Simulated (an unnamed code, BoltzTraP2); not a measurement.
# Band extrema and thermoelectric coefficients of LiCuBr2 (invented, alpha-NaFeO2 type)

Aim: where do the bands of LiCuBr2 (invented, alpha-NaFeO2 type) have their extrema, how heavy are electrons and holes, and what Seebeck coefficient follows?

Program: the unnamed code. Level of theory: DFT PBEsol, scalar-relativistic, plane waves, PAW. Results are calculated unless marked as measured.

Report form: the programs' logs are mostly left out.

## 1. The starting structure

Symmetry: R-3m, No. 166, trigonal system. The conventional cell has a = 3.854 Å, b = 3.854 Å, c = 18.879 Å, α = 90.00°, β = 90.00°, γ = 120.00°. Li has 6 Br at 2.73 Å nearest. Nearest to Cu lie 6 Br at 2.73 Å. Br has 3 Cu at 2.73 Å and 3 Li at 2.73 Å nearest. Farther neighbours and most contacts between anions are not listed.

## 2. A first look on a coarse mesh

A coarse mesh with broad smearing shows cheaply whether there is a gap and how far the cell is from rest. The later settings follow from it.

input.yaml reads:

```yaml
crystal:
  lattice:
    - [1.926866, 1.112477, 6.293118]
    - [-1.926866, 1.112477, 6.293118]
    - [0.0, -2.224953, 6.293118]
  atoms:
    - { symbol: Li, position: [1.0, 0.0, 0.0] }
    - { symbol: Cu, position: [0.5, 0.5, 0.5] }
    - { symbol: Br, position: [0.25, 0.25, 0.25] }
    - { symbol: Br, position: [0.75, 0.75, 0.75] }
kpoints:
  mp_grid: { grid: [6, 6, 6] }
hamiltonian:
  xc: pbesol
scf:
  occupations: { method: gaussian, width: 0.1 }
output:
  forces: true
  stress: true
  eigenvalues: true
```

The run is started by

```sh
> dft run input.yaml --threads 2 --pin off --max-ram 5120MiB --backend cpu --events-out ev --progress --plain --runs-dir out
```

The job ended after 3.3 s (2 threads of Arm Neoverse N1, shared host; peak memory 0.36 GiB; 6.2 s of CPU time).

This step gave:

| Property | Result |
| --- | --- |
| free energy | -12267.7937 eV |
| pressure | -2.713 GPa |
| energy per atom | -3066.9484 eV |
| volume per atom | 20.23 Å³ |
| VBM k | 0, -0.5, -0.5 |
| CBM k | 0, 0, 0 |
| gap on the ground-state mesh | 1.396 eV |
| direct gap on the ground-state mesh | 1.574 eV |

Force by atom:

| atom | x (eV/Å) | y (eV/Å) | z (eV/Å) | size |
| --- | --- | --- | --- | --- |
| Li1 | 0.000 | 0.000 | 0.000 | 0.000 |
| Cu2 | 0.000 | 0.000 | 0.000 | 0.000 |
| Br3 | 0.000 | 0.000 | -0.421 | 0.421 |
| Br4 | 0.000 | 0.000 | 0.421 | 0.421 |

The cell starts stretched (-2.7 GPa), and the mesh shows a gap of 1.40 eV.

## 3. Relaxation

Band edges move by tens of meV for each per cent of volume, so cell and ions are relaxed before anything is read from the bands.

input.yaml, the sections that differ from step 2:

```yaml
kpoints:
  mp_grid: { grid: [9, 9, 9] }
scf:
  occupations: { method: gaussian, width: 0.02 }
relax:
  adjacent_minimum: "off"
  f_tol: 0.005
  max_steps: 80
  cell: { stress_tol: 0.05 }
# crystal, hamiltonian, output: as in step 2
```

Run time: 40 s. Hardware: 2 threads; peak memory 0.45 GiB.

Relaxation path:

| step | energy less that of the first step (eV) | largest force component (eV/Å) | pressure (GPa) | volume (Å³) |
| --- | --- | --- | --- | --- |
| 1 | 0.0000 | 0.4213 | -2.72 | 80.94 |
| 2 | -0.0675 | 0.1854 | 0.07 | 76.82 |
| 3 | -0.0741 | 0.0363 | 0.08 | 76.03 |
| 4 | -0.0743 | 0.0007 | -0.01 | 76.29 |
| 5* | -0.0731 | 0.0006 | 0.00 | 76.29 |

Relaxation steps marked * repeat the geometry before them on a plane-wave basis chosen anew for their cell, so energy and pressure can jump there.

Forces are held to the 12 operations that the run works with; a distortion that breaks them can't arise in this run.

| conventional cell, symmetrised | before | after | change |
| --- | --- | --- | --- |
| a (Å) | 3.854 | 3.802 | -1.4 % |
| b (Å) | 3.854 | 3.802 | -1.4 % |
| c (Å) | 18.879 | 18.287 | -3.1 % |
| volume (Å³/atom) | 20.23 | 19.07 | -5.7 % |

The atoms that moved most (Å, as changes of fractional coordinates times the final cell):

| atom | dx | dy | dz | length |
| --- | --- | --- | --- | --- |
| Br3 | 0.000 | 0.000 | -0.061 | 0.061 |
| Br4 | 0.000 | 0.000 | 0.061 | 0.061 |

This step gave:

| Property | Result |
| --- | --- |
| free energy | -12267.8677 eV |
| pressure | 0.002576 GPa |
| energy per atom | -3066.9669 eV |
| volume per atom | 19.07 Å³ |
| VBM k | 0, 0.4444, 0.4444 |
| gap on the ground-state mesh | 1.697 eV |
| direct gap on the ground-state mesh | 1.808 eV |

The relaxation ends with a largest force component of 5.9e-4 eV/Å and a pressure of 0.00 GPa.

## 4. Tight relaxation

The runs that follow take small differences, which need a base closer to rest than an ordinary relaxation gives.

input.yaml reads:

```yaml
crystal:
  lattice:
    - [1.9008310394, 1.0974454737, 6.0955497282]
    - [-1.9008310394, 1.0974454737, 6.0955497282]
    - [0.0, -2.1948904631, 6.0955498154]
  atoms:
    - { symbol: Li, position: [1.0, 0.0, 0.0] }
    - { symbol: Cu, position: [0.5, 0.5, 0.5] }
    - { symbol: Br, position: [0.2466387649, 0.2466387649, 0.2466387649] }
    - { symbol: Br, position: [0.7533612351, 0.7533612351, 0.7533612351] }
kpoints:
  mp_grid: { grid: [9, 9, 9] }
hamiltonian:
  xc: pbesol
scf:
  occupations: { method: fixed }
output:
  forces: true
  stress: true
  eigenvalues: true
relax:
  adjacent_minimum: "off"
  f_tol: 0.001
  max_steps: 60
  cell: { stress_tol: 0.01 }
```

The job ended after 23 s (2 threads; peak memory 0.44 GiB).

Little changed from the start: no atom moved by 0.005 Å and no cell edge by 0.1 %.

This step gave:

* pressure: 4.05e-4 GPa

## 5. Bands over the whole zone

Transport needs the bands over the whole zone. They are solved at fixed density on 18×18×18 points, with empty bands.

input.yaml reads:

```yaml
crystal:
  lattice:
    - [1.9012719911, 1.0977000572, 6.0931018622]
    - [-1.9012719911, 1.0977000572, 6.0931018622]
    - [0.0, -2.1953996304, 6.0931019494]
  atoms:
    - { symbol: Li, position: [1.0, 0.0, 0.0] }
    - { symbol: Cu, position: [0.5, 0.5, 0.5] }
    - { symbol: Br, position: [0.2466310166, 0.2466310166, 0.2466310166] }
    - { symbol: Br, position: [0.7533689834, 0.7533689834, 0.7533689834] }
kpoints:
  mp_grid: { grid: [9, 9, 9] }
  band_path:
    path:
      - [[0.0, 0.0, 0.0], [0.5, 0.5, 0.5], [0.81169623, 0.18830377, 0.5]]
      - [[0.5, -0.18830377, 0.18830377], [0.5, 0.0, 0.0], [0.0, 0.0, 0.0], [0.34415188, -0.34415188, 0.0]]
      - [[0.65584812, 0.0, 0.34415188], [0.5, 0.0, 0.5], [0.0, 0.0, 0.0]]
    npoints: 8
hamiltonian:
  xc: pbesol
scf:
  occupations: { method: gaussian, width: 0.01 }
  n_extra_bands: 10
output:
  eigenvalues: true
  boltztrap: { nscf_kmesh: [18, 18, 18] }
checkpoint:
  read: start.run
  write: ck
  compress: false
  write_wavefunctions: false
  write_every: 100000
```

Wall time 40 s (2 threads); peak memory 0.74 GiB.

Electronic bands along the path, in eV, zero at the Fermi level of the run; v1 is the highest filled band, c1 the lowest empty one:

| point | v4 | v3 | v2 | v1 | c1 | c2 | c3 | c4 |
| --- | --- | --- | --- | --- | --- | --- | --- | --- |
| Γ | -2.00 | -1.87 | -0.96 | -0.96 | 0.85 | 2.33 | 4.96 | 4.96 |
| halfway | -1.99 | -1.87 | -0.94 | -0.94 | 1.56 | 2.57 | 5.32 | 5.32 |
| T | -1.99 | -1.88 | -0.92 | -0.92 | 2.18 | 2.91 | 6.15 | 6.15 |
| halfway | -1.84 | -1.68 | -1.32 | -1.13 | 2.61 | 4.39 | 5.01 | 5.10 |
| H2 | -1.76 | -1.75 | -1.23 | -1.18 | 2.28 | 3.99 | 5.29 | 5.87 |
| jump to H0 | -1.76 | -1.75 | -1.23 | -1.18 | 2.28 | 3.99 | 5.29 | 5.87 |
| halfway | -1.76 | -1.75 | -1.26 | -1.16 | 2.72 | 4.77 | 4.99 | 5.23 |
| L | -1.80 | -1.75 | -1.19 | -1.14 | 1.98 | 3.73 | 5.34 | 5.69 |
| halfway | -1.78 | -1.71 | -1.22 | -1.13 | 2.45 | 3.60 | 5.25 | 5.96 |
| Γ | -2.00 | -1.87 | -0.96 | -0.96 | 0.85 | 2.33 | 4.96 | 4.96 |
| halfway | -1.75 | -1.74 | -1.34 | -0.96 | 2.84 | 4.03 | 4.68 | 6.07 |
| S0 | -1.75 | -1.74 | -1.23 | -1.18 | 2.34 | 4.50 | 4.65 | 5.94 |
| jump to S2 | -1.75 | -1.74 | -1.23 | -1.18 | 2.34 | 4.50 | 4.65 | 5.94 |
| halfway | -1.79 | -1.76 | -1.15 | -0.97 | 1.72 | 3.32 | 4.83 | 4.93 |
| F | -1.80 | -1.75 | -0.90 | -0.83 | 1.29 | 2.46 | 4.49 | 5.06 |
| halfway | -1.79 | -1.74 | -1.10 | -1.09 | 2.16 | 3.21 | 5.20 | 6.41 |
| Γ | -2.00 | -1.87 | -0.96 | -0.96 | 0.85 | 2.33 | 4.96 | 4.96 |

The path shows an indirect gap of 1.68 eV (valence top at F, conduction bottom at Γ). The least direct gap is 1.81 eV.

## 6. Search between mesh points

An extremum need not lie on a mesh point. Small steps around each candidate give slope and curvature, and a Newton step moves towards the true extremum.

input.yaml, the sections that differ from step 5:

```yaml
kpoints:
  mp_grid: { grid: [9, 9, 9] }
output:
  eigenvalues: true
  eigenstates:
    kpoints:
      - [0.0, 0.222222222, -0.222222222]
      - [0.016295683, 0.205926539, -0.222222222]
      - [0.009408319, 0.231630541, -0.241038855]
      - [0.052223595, 0.274445817, -0.169998627]
      - [0.018175474, 0.21735212, -0.235527591]
      - [0.004870102, 0.204046748, -0.208916854]
      - [0.048450446, 0.247627092, -0.185294564]
      - [-0.02540487, 0.173771776, -0.259149881]
      - [0.043580344, 0.265802566, -0.198599932]
      - [-0.030274972, 0.19194725, -0.27245525]
      - [-0.016295683, 0.238517906, -0.222222222]
      - [-0.009408319, 0.212813904, -0.203405589]
      - [-0.052223595, 0.169998627, -0.274445818]
      - [-0.018175474, 0.227092325, -0.208916854]
      - [-0.004870102, 0.240397696, -0.235527591]
      - [-0.048450446, 0.196817352, -0.259149881]
      - [0.02540487, 0.270672668, -0.185294564]
      - [-0.043580344, 0.178641878, -0.245844512]
      - [0.030274972, 0.252497194, -0.171989195]
# crystal, hamiltonian, scf, checkpoint: as in step 5
```

Wall time 7.4 s (2 threads); peak memory 0.42 GiB.

## 7. Curvature at the band edges

Central differences along 13 directions give the curvature at each extremum. Two step lengths are used, which the caption names.

input.yaml, the sections that differ from step 6:

```yaml
output:
  eigenvalues: true
  eigenstates:
    kpoints:
      - [0.0, 0.0, 0.0]
      - [0.002420775, -0.002420775, 0.0]
      - [0.001397635, 0.001397635, -0.00279527]
      - [0.007757978, 0.007757978, 0.007757978]
      - [0.002700023, -0.000723469, -0.001976554]
      - [0.000723469, -0.002700023, 0.001976554]
      - [0.007197465, 0.003773973, 0.005485719]
      - [-0.003773973, -0.007197465, -0.005485719]
      [... 204 more points cut here ...]
# crystal, kpoints, hamiltonian, scf, checkpoint: as in step 6
```

Run time: 19 s. Hardware: 2 threads; peak memory 0.46 GiB; 37 s of CPU time.

This step gave:

- gap: 1.680 eV
- least direct gap at the extrema: 1.808 eV

Principal masses from central differences at 0.008 and 0.03 1/Å; none where several bands meet, where no mass tensor could be fitted or where the gap at the point is too small for a parabola; further search points (duplicates, points on the flank of a listed extremum, points without a mass tensor) are left out. Band extrema:

| band | point | k1 | k2 | k3 | valleys in the zone | degeneracy | E - E_VBM (eV) | direct gap there (eV) | m1 (m_e) | m2 (m_e) | m3 (m_e) | DOS mass of one valley (m_e) | conductivity mass (m_e) | non-parabolicity (1/eV) |
| --- | --- | --- | --- | --- | --- | --- | --- | --- | --- | --- | --- | --- | --- | --- |
| conduction | Γ | 0 | 0 | 0 | 1 | 1 | 1.68 | 1.808 | 0.262 | 0.263 | 0.263 | 0.263 | 0.263 | - |
| conduction | F | 0 | -0.5 | -0.5 | 3 | 1 | 2.125 | 2.125 | 0.467 | 0.475 | 0.902 | 0.585 | 0.561 | - |
| valence | F | 0 | -0.5 | -0.5 | 3 | 1 | 0 | 2.125 | 0.548 | 1.74 | 4.32 | 1.6 | 1.14 | - |

Cartesian directions of the cell. Directional masses, by row:

| band | point | branch from the edge | offset from the edge (eV) | m along 100 (m_e) | m along 010 (m_e) | m along 001 (m_e) | m along 110 (m_e) | m along 101 (m_e) | m along 011 (m_e) | m along 111 (m_e) |
| --- | --- | --- | --- | --- | --- | --- | --- | --- | --- | --- |
| conduction | Γ | 1 | 0 | 0.263 | 0.263 | 0.262 | 0.263 | 0.263 | 0.263 | 0.263 |
| conduction | F | 1 | 0 | 0.585 | 0.501 | 0.608 | 0.623 | 0.801 | 0.636 | 0.857 |
| valence | F | 1 | 0 | 1.35 | 1.57 | 0.787 | 1.29 | 0.599 | 0.759 | 0.614 |
| valence | F | 2 | 0.0687 | 1.83 | 0.755 | 1.6 | 3.83 | 2.16 | 1.09 | 4 |

The band alignment (eV, zero at the valence-band maximum):

|  | energy (eV) |
| --- | --- |
| conduction Γ | 1.68 |
| conduction F | 2.12 |
| valence F | 0.00 |
| valence F | -0.07 |
| valence Γ-S_0 0.64 | -0.06 |

The refined gap is 1.680 eV, 17 meV under the value on the ground-state mesh, which misses an extremum.

(Part 1 of 2 ends here.)

[Launcher and loader lines and one remark on files are left out of these logs.]

[Logs are printed without paths, hosts, clocks, repeated set-up lines and the standing remarks that a program may print on its own settings, such as how far it seeks lower states.]

[Hosts, paths, dates, database ids (printed as entryN), source tags and the programs' standing remarks are cut or masked in the printed files.]
